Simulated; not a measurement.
**linear Pt chain: how converged is the conductance?**

Wanted: the settings that a converged conductance needs.

Method: DFT PBE, plane waves, PAW; relaxation of a chain's period, in the first sound run; inputs show where later runs differ.

### 1. Starting point

The cell holds 1 atom: 1 Pt. Its edges and angles: a = 7.500 Å, b = 7.500 Å, c = 2.530 Å, α = 90.0°, β = 90.0°, γ = 90.0°. Vacuum lies along a and b. The structure's axis is c.

### 2. Relaxation of atoms and period

Band widths follow the bond lengths, so the chain is relaxed first. The atoms and the third cell vector are free; the box across stays fixed as vacuum. Moments are seeded so that a magnetic state can form if it lies lower. A Fermi-Dirac smearing is set since the result may be a metal. The pressure printed is a third of the stress's trace over the whole box, vacuum included; only the stress along the axis is relaxed.

Input file input.yaml:

```yaml
crystal:
  lattice:
    - [7.5, 0.0, 0.0]
    - [0.0, 7.5, 0.0]
    - [0.0, 0.0, 2.5296]
  atoms:
    - { symbol: Pt, position: [0.5, 0.5, 0.0], spin: 0.6 }
magnetization:
  spin_polarized: true
kpoints:
  mp_grid: { grid: [1, 1, 32] }
scf:
  occupations: { method: fermi_dirac, width: 0.05 }
hamiltonian:
  xc: pbe
relax:
  cell: { fix: [a, b, alpha, beta, gamma] }
  max_steps: 60
```

The run is started by

```sh
dft run input.yaml --threads 4 --pin off --max-ram 8192MiB --backend cpu --events-out ev --progress --plain --runs-dir out
```

Numbers of over 12 decimals in the logs are rounded to 6 here.

The log of the run:

```text
Engine: dft, aarch64-unknown-linux-gnu
Pseudopotentials: kind: paw
Pseudopotential: Pt, paw, valence charge 18, recommended cutoff 420 eV (normal), Pt.paw
Functional definition: PBE
  parameter kappa = 0.804
  parameter beta = 0.066725
  exchange = pbe_x(kappa = kappa, mu = beta*pi^2/3)
  correlation = pbe_c(beta = beta)
Crystal: 1 atoms, lattice volume = 142.290 Å³
Basis set: ecut = 420 eV, 2777 PW (Γ), exchange–correlation on 108×108×36 points (8 copies of the dense FFT grid, shifted against one another)
Bands: 14, of which v1, the nominal top of the filled ones, is band 9 counted from 1 (8 counted from 0)
Symmetry: 16 space group operations
Space group: P4/mmm (ITA 123), of the structure as read, at distance tolerance 5.2e-5 Å
Magnetic group: BNS 123.339 (UNI 999), of the structure as read, at distance tolerance 5.2e-5 Å
k-points: 17 of 32
Non-local potential: Pt, projectors of the file, l = 0: 3, l = 1: 2, l = 2: 2, l = 3: 1
PAW form: soft (Blöchl's): semilocal exchange-correlation on the pseudo side does not see the compensation charge
PAW one-centre angular grid: Pt, 590 points (default); XC on 64 Gauss nodes
Initial density: superposition of atomic densities (neutral atoms: chi_scale 0, normalization atom)
Starting moments: Σ|m| = 0.6 μB on 1 of 1 site
Initial wavefunctions: pseudopotential atomic-orbital guess
Functional: x = pbe(κ = 0.804, μ = 0.219515), c = pbe(β = 0.066725)
iter 1 solved again at ethr=2.84e-3 eV; its pass at ethr=3.10e-3 eV (dr2=5.10e-1 eV) is discarded
SCF iter   1: F=—  HF=-12520.005916 eV  |F-HF|=—  |Δ(HF+E_count)|=         —  Δρ=1.17e-2 (↑1.13e-2 ↓1.17e-2)  dr2=5.11e-1  dr2_m=6.74e-3  M=0.564 μB ∫|m|=0.564 μB  β_m=0.30  ethr=2.84e-3  ⟨swp⟩=1.0  Hψ=3062  notcnv=0
Mixer restart at iter 1: flushing history
preconditioner: auto → LDOS  [metal: Δε(μ)=0.104 eV  Ē_g=7.377 eV  σ=0.050 eV  W_gap=0.46  n_scr=20 (ndim 8)  ℏωp=9.8 eV  f_vac=0.709  D(μ)=3.51/eV (n_scr^D=20)]
spin=Collinear: LDOS preconditioning applied to the charge; magnetization (m = ρ↑ − ρ↓) channel mixes plain (no charge-response kernel on spin).
SCF iter   2: F=—  HF=-12520.052017 eV  |F-HF|=—  |Δ(HF+E_count)|=   4.61e-2  Δρ=7.44e-3 (↑6.92e-3 ↓7.44e-3)  dr2=1.62e-1  dr2_m=4.71e-3  M=0.541 μB ∫|m|=0.542 μB  β_m=0.50  ethr=2.84e-3  ⟨swp⟩=2.1  Hψ=628  notcnv=0
SCF iter   3: F=—  HF=-12520.189926 eV  |F-HF|=—  |Δ(HF+E_count)|=         —  Δρ=5.05e-3 (↑4.55e-3 ↓5.05e-3)  dr2=8.17e-3  dr2_m=2.39e-2  M=0.285 μB ∫|m|=0.285 μB  β_m=0.50  ethr=9.01e-4  ⟨swp⟩=2.2  Hψ=970  notcnv=0
Mixer restart at iter 3: flushing history
SCF iter   4: F=—  HF=-12520.203514 eV  |F-HF|=—  |Δ(HF+E_count)|=   1.36e-2  Δρ=3.54e-3 (↑3.54e-3 ↓3.32e-3)  dr2=2.19e-3  dr2_m=1.35e-2  M=0.219 μB ∫|m|=0.219 μB  β_m=0.70  ethr=4.54e-5  ⟨swp⟩=2.8  Hψ=936  notcnv=0  defer=7
SCF iter   5: F=—  HF=-12520.213314 eV  |F-HF|=—  |Δ(HF+E_count)|=   9.80e-3  Δρ=1.09e-3 (↑6.78e-4 ↓1.09e-3)  dr2=6.82e-4  dr2_m=8.23e-4  M=0.088 μB ∫|m|=0.088 μB  β_m=0.75  ethr=1.22e-5  ⟨swp⟩=2.0  Hψ=943  notcnv=0  defer=8
SCF iter   6: F=—  HF=-12520.213350 eV  |F-HF|=—  |Δ(HF+E_count)|=   3.67e-5  Δρ=5.56e-4 (↑3.57e-4 ↓5.56e-4)  dr2=3.39e-5  dr2_m=2.53e-4  M=0.048 μB ∫|m|=0.048 μB  β_m=0.88  ethr=3.79e-6  ⟨swp⟩=2.1  Hψ=830  notcnv=0  defer=10
SCF iter   7: F=—  HF=-12520.213654 eV  |F-HF|=—  |Δ(HF+E_count)|=   3.04e-4  Δρ=1.55e-4 (↑1.05e-4 ↓1.55e-4)  dr2=1.95e-5  dr2_m=1.59e-5  M=0.012 μB ∫|m|=0.012 μB  β_m=0.87  ethr=1.89e-7  ⟨swp⟩=2.0  Hψ=865  notcnv=0  defer=10
SCF iter   8: F=—  HF=-12520.213621 eV  |F-HF|=—  |Δ(HF+E_count)|=   3.32e-5  Δρ=3.61e-5 (↑2.57e-5 ↓3.61e-5)  dr2=1.06e-6  dr2_m=8.58e-7  M=0.003 μB ∫|m|=0.003 μB  β_m=0.94  ethr=1.08e-7  ⟨swp⟩=2.0  Hψ=695  notcnv=0  defer=10
SCF iter   9: F=—  HF=-12520.213625 eV  |F-HF|=—  |Δ(HF+E_count)|=   4.54e-6  Δρ=1.50e-5 (↑7.51e-6 ↓1.50e-5)  dr2=1.43e-7  dr2_m=9.75e-8  M=0.001 μB ∫|m|=0.001 μB  β_m=0.91  ethr=5.86e-9  ⟨swp⟩=2.0  Hψ=752  notcnv=0  defer=10
SCF iter  10: F=—  HF=-12520.213626 eV  |F-HF|=—  |Δ(HF+E_count)|=   1.77e-7  Δρ=3.03e-6 (↑3.03e-6 ↓2.19e-6)  dr2=3.77e-9  dr2_m=6.88e-9  M=0.000 μB ∫|m|=0.000 μB  β_m=0.96  ethr=7.96e-10  ⟨swp⟩=2.1  Hψ=748  notcnv=0  defer=10
SCF iter  11: F=—  HF=-12520.213626 eV  |F-HF|=—  |Δ(HF+E_count)|=   1.20e-8  Δρ=3.99e-7 (↑3.99e-7 ↓3.68e-7)  dr2=2.04e-10  dr2_m=1.71e-10  M=0.000 μB ∫|m|=0.000 μB  β_m=0.98  ethr=2.10e-11  ⟨swp⟩=2.0  Hψ=788  notcnv=0  defer=10
SCF iter  12: F=-12520.213626 eV  HF=-12520.213626 eV  |F-HF|=1.82e-12  |Δ(HF+E_count)|=  2.20e-10  Δρ=9.66e-8 (↑5.91e-8 ↓9.66e-8)  dr2=7.44e-12  dr2_m=4.02e-12  M=-0.000 μB ∫|m|=0.000 μB  ethr=1.13e-12  ⟨swp⟩=1.0  Hψ=1378  notcnv=0
WARN: the starting moments were not kept: the SCF closed with an absolute magnetisation of 2.9e-6 μB, where they sum to 0.6 μB in size (1 site). That is at most 0.1 of that sum. Measured as dr2_m measures the in/out step, that magnetisation stands 3.3e-12 eV from none, at or under the dr2_threshold of 1.0e-7 eV: it is no larger than a step whose dr2_m would equal this threshold. The system may hold no moment; this SC [...]
SCF 1 converged in 12 iterations: F = -12520.213626 eV  dr2 = 7.44e-12
  greatest PAW one-centre occupation: 1.000 electrons in one spin orbital (limit 2), on the Pt atom at site 0 (counted from 0), in its partial waves of l = 0
relax step   1: F+E_penalty+E_count = -12520.21362560 eV  Δ(F+E_penalty+E_count) = +0.000e0 eV  max|allowed force component| = 0.000e0 eV/Å  Δτ_max = 0.0000 Å  P = -1.938 GPa  Ω = 142.290 Å³  fix = [a, b, alpha, beta, gamma]  reactions: a -0.103, b -0.103 GPa  (12 SCF iters, dr2 threshold 1.00e-7 eV, accepted)
Crystal: 1 atoms, lattice volume = 135.353 Å³
Basis set: ecut = 420 eV, 2625 PW (Γ), exchange–correlation on 108×108×36 points (8 copies of the dense FFT grid, shifted against one another)
Initial density: handed on by an earlier stage of this run
Starting moments: Σ|m| = 0.6 μB on 1 of 1 site; this step starts from the density that it was given
Initial wavefunctions: those handed on with the density
iter 1 solved again at ethr=2.70e-5 eV; its pass at ethr=3.10e-3 eV (dr2=4.86e-3 eV) is discarded
SCF iter   1: F=—  HF=-12520.399094 eV  |F-HF|=—  |Δ(HF+E_count)|=         —  Δρ=1.53e-3 (↑1.53e-3 ↓1.12e-3)  dr2=4.72e-3  dr2_m=1.10e-4  M=0.021 μB ∫|m|=0.021 μB  β_m=0.65  ethr=2.70e-5  ⟨swp⟩=1.6  Hψ=3393  notcnv=0
preconditioner: auto → LDOS  [metal: Δε(μ)=0.053 eV  Ē_g=7.984 eV  σ=0.050 eV  W_gap=0.24  n_scr=8 (ndim 8)  ℏωp=10.1 eV  f_vac=0.710  D(μ)=1.68/eV (n_scr^D=8)]
[...]
iter 6 did not close the SCF: its close was put off for a magnetic moment that had not settled (scf_convergence_deferred on its scf_iter line)
SCF iter   6: F=-12520.409228 eV  HF=-12520.409228 eV  |F-HF|=6.71e-9  |Δ(HF+E_count)|=   4.08e-8  Δρ=1.72e-6 (↑1.72e-6 ↓1.29e-6)  dr2=1.00e-9  dr2_m=2.29e-9  M=0.000 μB ∫|m|=0.000 μB  β_m=0.90  ethr=5.56e-10  ⟨swp⟩=2.1  Hψ=1579  notcnv=0
iter 7 did not close the SCF: its close was put off for a magnetic moment that had not settled (scf_convergence_deferred on its scf_iter line)
SCF iter   7: F=-12520.409228 eV  HF=-12520.409228 eV  |F-HF|=3.46e-11  |Δ(HF+E_count)|=   8.11e-9  Δρ=1.98e-7 (↑1.68e-7 ↓1.98e-7)  dr2=2.00e-11  dr2_m=2.86e-11  M=0.000 μB ∫|m|=0.000 μB  β_m=0.95  ethr=5.58e-12  ⟨swp⟩=1.0  Hψ=1411  notcnv=0
SCF iter   8: F=-12520.409228 eV  HF=-12520.409228 eV  |F-HF|=5.46e-12  |Δ(HF+E_count)|=  4.73e-11  Δρ=3.96e-8 (↑3.96e-8 ↓1.89e-8)  dr2=1.30e-12  dr2_m=6.59e-13  M=0.000 μB ∫|m|=0.000 μB  ethr=1.00e-12  ⟨swp⟩=1.0  Hψ=1108  notcnv=0
the starting moments were not kept: the SCF closed with an absolute magnetisation of 1.3e-6 μB, where they sum to 0.6 μB in size (1 site). That is at most 0.1 of that sum. Measured as dr2_m measures the in/out step, that magnetisation stands 7.5e-13 eV from none, at or under the dr2_threshold of 1.0e-7 eV: it is no larger than a step whose dr2_m would equal this threshold.
SCF 3 converged in 8 iterations: F = -12520.409228 eV  dr2 = 1.30e-12
relax step   3: F+E_penalty+E_count = -12520.40922775 eV  Δ(F+E_penalty+E_count) = -1.225e-2 eV  max|allowed force component| = 0.000e0 eV/Å  Δτ_max = 0.0000 Å  P = +0.614 GPa  Ω = 130.138 Å³  energy of the carried Pulay correction = +1.420e-3 eV  fix = [a, b, alpha, beta, gamma]  reactions: a -0.103, b -0.103 GPa  (8 SCF iters, dr2 threshold 1.00e-7 eV, accepted)
[...]
relax step   4: F+E_penalty+E_count = -12520.42194182 eV  Δ(F+E_penalty+E_count) = -1.271e-2 eV  max|allowed force component| = 0.000e0 eV/Å  Δτ_max = 0.0000 Å  P = -0.081 GPa  Ω = 132.273 Å³  energy of the carried Pulay correction = +1.169e-3 eV  fix = [a, b, alpha, beta, gamma]  reactions: a -0.104, b -0.104 GPa  (7 SCF iters, dr2 threshold 1.00e-7 eV, accepted)
Basis set: ecut = 420 eV, 2583 PW (Γ), exchange–correlation on 108×108×32 points (8 copies of the dense FFT grid, shifted against one another)
Initial wavefunctions: pseudopotential atomic-orbital guess (no wavefunctions were taken with the density)
iter 1 solved again at ethr=3.65e-7 eV; its pass at ethr=3.10e-3 eV (dr2=6.57e-5 eV) is discarded
SCF iter   1: F=—  HF=-12520.420653 eV  |F-HF|=—  |Δ(HF+E_count)|=         —  Δρ=7.94e-5 (↑7.94e-5 ↓7.94e-5)  dr2=6.37e-6  dr2_m=1.66e-11  M=-0.000 μB ∫|m|=0.000 μB  β_m=0.65  ethr=3.65e-7  ⟨swp⟩=3.2  Hψ=3826  notcnv=0
preconditioner: auto → LDOS  [metal: Δε(μ)=0.084 eV  Ē_g=8.251 eV  σ=0.050 eV  W_gap=0.37  n_scr=8 (ndim 8)  ℏωp=10.2 eV  f_vac=0.711  D(μ)=1.55/eV (n_scr^D=8)]
spin=Collinear: LDOS preconditioning applied to the charge; magnetization (m = ρ↑ − ρ↓) channel mixes plain (no charge-response kernel on spin).
SCF iter   2: F=—  HF=-12520.420658 eV  |F-HF|=—  |Δ(HF+E_count)|=   5.02e-6  Δρ=2.55e-5 (↑2.55e-5 ↓2.55e-5)  dr2=4.89e-7  dr2_m=3.78e-12  M=-0.000 μB ∫|m|=0.000 μB  β_m=0.57  ethr=3.54e-8  ⟨swp⟩=2.2  Hψ=775  notcnv=0
SCF iter   3: F=—  HF=-12520.420659 eV  |F-HF|=—  |Δ(HF+E_count)|=   6.06e-7  Δρ=6.44e-6 (↑6.44e-6 ↓6.43e-6)  dr2=4.00e-8  dr2_m=8.86e-13  M=-0.000 μB ∫|m|=0.000 μB  β_m=0.73  ethr=2.72e-9  ⟨swp⟩=2.3  Hψ=690  notcnv=0
SCF iter   4: F=—  HF=-12520.420659 eV  |F-HF|=—  |Δ(HF+E_count)|=   1.24e-7  Δρ=9.43e-7 (↑9.42e-7 ↓9.43e-7)  dr2=2.40e-9  dr2_m=1.07e-13  M=-0.000 μB ∫|m|=0.000 μB  β_m=0.69  ethr=2.22e-10  ⟨swp⟩=2.1  Hψ=660  notcnv=0
SCF iter   5: F=—  HF=-12520.420659 eV  |F-HF|=—  |Δ(HF+E_count)|=   5.64e-9  Δρ=2.45e-7 (↑2.38e-7 ↓2.45e-7)  dr2=1.65e-10  dr2_m=3.50e-14  M=-0.000 μB ∫|m|=0.000 μB  β_m=0.67  ethr=1.33e-11  ⟨swp⟩=2.6  Hψ=794  notcnv=0
SCF iter   6: F=—  HF=-12520.420659 eV  |F-HF|=—  |Δ(HF+E_count)|=   4.86e-8  Δρ=3.34e-8 (↑3.20e-8 ↓3.34e-8)  dr2=1.19e-12  dr2_m=6.02e-15  M=-0.000 μB ∫|m|=0.000 μB  β_m=0.72  ethr=1.00e-12  ⟨swp⟩=2.3  Hψ=752  notcnv=0
SCF iter   7: F=-12520.420659 eV  HF=-12520.420659 eV  |F-HF|=1.82e-12  |Δ(HF+E_count)|=  1.82e-12  Δρ=7.46e-9 (↑7.46e-9 ↓6.78e-9)  dr2=1.30e-13  dr2_m=5.31e-16  M=-0.000 μB ∫|m|=0.000 μB  ethr=1.00e-12  ⟨swp⟩=3.8  Hψ=1808  notcnv=0
the starting moments were not kept: the SCF closed with an absolute magnetisation of 3.7e-8 μB, where they sum to 0.6 μB in size (1 site). That is at most 0.1 of that sum. Measured as dr2_m measures the in/out step, that magnetisation stands 6.4e-16 eV from none, at or under the dr2_threshold of 1.0e-11 eV: it is no larger than a step whose dr2_m would equal this threshold.
SCF 5 converged in 7 iterations: F = -12520.420659 eV  dr2 = 1.30e-13
relax step   5: F+E_penalty+E_count = -12520.42065865 eV  Δ(F+E_penalty+E_count) = +1.283e-3 eV  max|allowed force component| = 0.000e0 eV/Å  Δτ_max = 0.0000 Å  P = -0.081 GPa  Ω = 132.273 Å³  fix = [a, b, alpha, beta, gamma]  reactions: a -0.102, b -0.102 GPa  stress off target by 3.75e-2 GPa on what of the cell is left free  SCF on the basis re-selected at this cell (its energy is not comparable with the rows above)  (7 SCF iters)
basis re-selected at this cell: Δ(F+E_penalty+E_count) = +1.283e-3 eV, ΔP = +0.001 GPa vs the last step (what re-selecting the basis moved, of the pressure what is left beyond the Pulay correction that the steps carried, after the strain that the cell walked since its last selection, with what the two solves' SCF thresholds leave and, on support functions, any second-order correction that the steps lacked; it is no measure of the basis error at this ecutwfc). The dense FFT grid was sized anew with the basis: this SCF ran on 54×54×16 points, the steps before it on 54×54×18, so part of this shift can come from that change (see relax.cell in the input reference). [rest of the remark cut]
SCF converged after 7 iterations
Magnetization: -0.0000 μB (9.0000 up, 9.0000 down)
Absolute magnetization: 0.0000 μB (∫|ρ↑−ρ↓|, with the PAW one-centre terms)
Spin contamination: 0.0000 ħ² per cell (⟨S²⟩ above its minimum at these occupations)
Per-site moments (μB) at R_I (Å): [(-2.701743260062344e-8, 0.970000)]
Free energy (F): -12520.420659 eV
Harris-Foulkes:  -12520.420659 eV  (|F-HF|=1.82e-12)
Internal energy: -12520.408357 eV  (E = F + TS)
E sigma→0 (E₀):  -12520.414508 eV
Entropy (-TS):   -0.012301 eV (-12.301 meV/atom)
Fermi energy:    -2.799117 eV
--- Per-component energies (eV) ---
  E_band       = -575.901414
  E_kinetic    = 636.562105
  E_local      = -5406.788342  (includes V_loc(G=0)·N_el)
  E_nonlocal   = 201.842073
  E_hartree    = 2291.274949
  E_xc         = -259.005856
  E_vxc        = -298.766165  (∫ρ·V_xc dr)
  E_paw        = -9455.307257  (= ΣΔE_a)
  E_vpaw       = -291.301165  (= ΣTr[D̂ρ^β])
  E_aug_tail   = 0.000199  (compensation charges beyond the density's cutoff)
  E_ewald      = -528.986228
  E_smearing   = -0.012301  (= −TS)
  E_closure    = 0.000000  (closes the sum)
  Σ components = -12520.420659   (vs F -12520.420659, Δ=0.00e0)
--- Forces (eV/Å), atoms counted from 1 ---
  atom   1  Pt     0.00000000     0.00000000     0.00000000
  max |Σ_I F_I| component: 2.02e-28 eV/Å
--- Stress (GPa, compression-positive) ---
       -0.102381       0.000000       0.000000
        0.000000      -0.102381       0.000000
        0.000000       0.000000      -0.037548
  P = ⅓ Tr σ = -0.0808 GPa (-0.808 kbar)
--- Relaxed structure (4 steps of the walk, 4 accepted, 1 SCFs on fresh bases) ---
  F+E_penalty+E_count = -12520.42065865 eV   max|allowed force component| = 0.000e0 eV/Å   (the final SCF, on the basis selected at the relaxed cell)
  cell:  # Å, volume = 132.2728 Å³
    - [7.5, 0.0, 0.0]
    - [0.0, 7.5, 0.0]
    - [0.0, 0.0, 2.351516]
  atoms:
    - { symbol: Pt, position: [0.5, 0.5, 0.0] }
```

The job ended after 7.6 s (4 threads of Arm Neoverse V1, shared host; peak memory 0.41 GiB).

Relaxation path:

| step | energy less that of the first step (eV) | largest force component (eV/Å) | pressure (GPa) | volume (Å³) |
| --- | --- | --- | --- | --- |
| 1 | 0.0000 | 0.0000 | -1.94 | 142.29 |
| 2 | -0.1833 | 0.0000 | -0.87 | 135.35 |
| 3 | -0.1956 | 0.0000 | 0.61 | 130.14 |
| 4 | -0.2083 | 0.0000 | -0.08 | 132.27 |
| 5* | -0.2070 | 0.0000 | -0.08 | 132.27 |

Relaxation steps marked * repeat the geometry before them on a plane-wave basis chosen anew for their cell, so energy and pressure can jump there.

| cell as run | before | after | change |
| --- | --- | --- | --- |
| c (Å) | 2.530 | 2.352 | -7.0 % |

Final coordinates:

```xyz
1
Lattice="7.5000 0.0000 0.0000 0.0000 7.5000 0.0000 0.0000 0.0000 2.3515" Properties=species:S:1:pos:R:3
Pt    3.7500    3.7500    0.0000
```

Numbers from this step:

```yaml
energy_at_zero_smearing: -12520.4145 eV
cell_length_along_the_wire: 2.352 Å
```

The cell's length comes to 2.352 Å with no moment.

(Part 1 of 4 ends here.)

[Logs are printed without paths, hosts, clocks, repeated set-up lines and the standing remarks that a program may print on its own settings, such as how far it seeks lower states.]

[Hosts, paths, dates, database ids (printed as entryN), source tags and the programs' standing remarks are cut or masked in the printed files.]
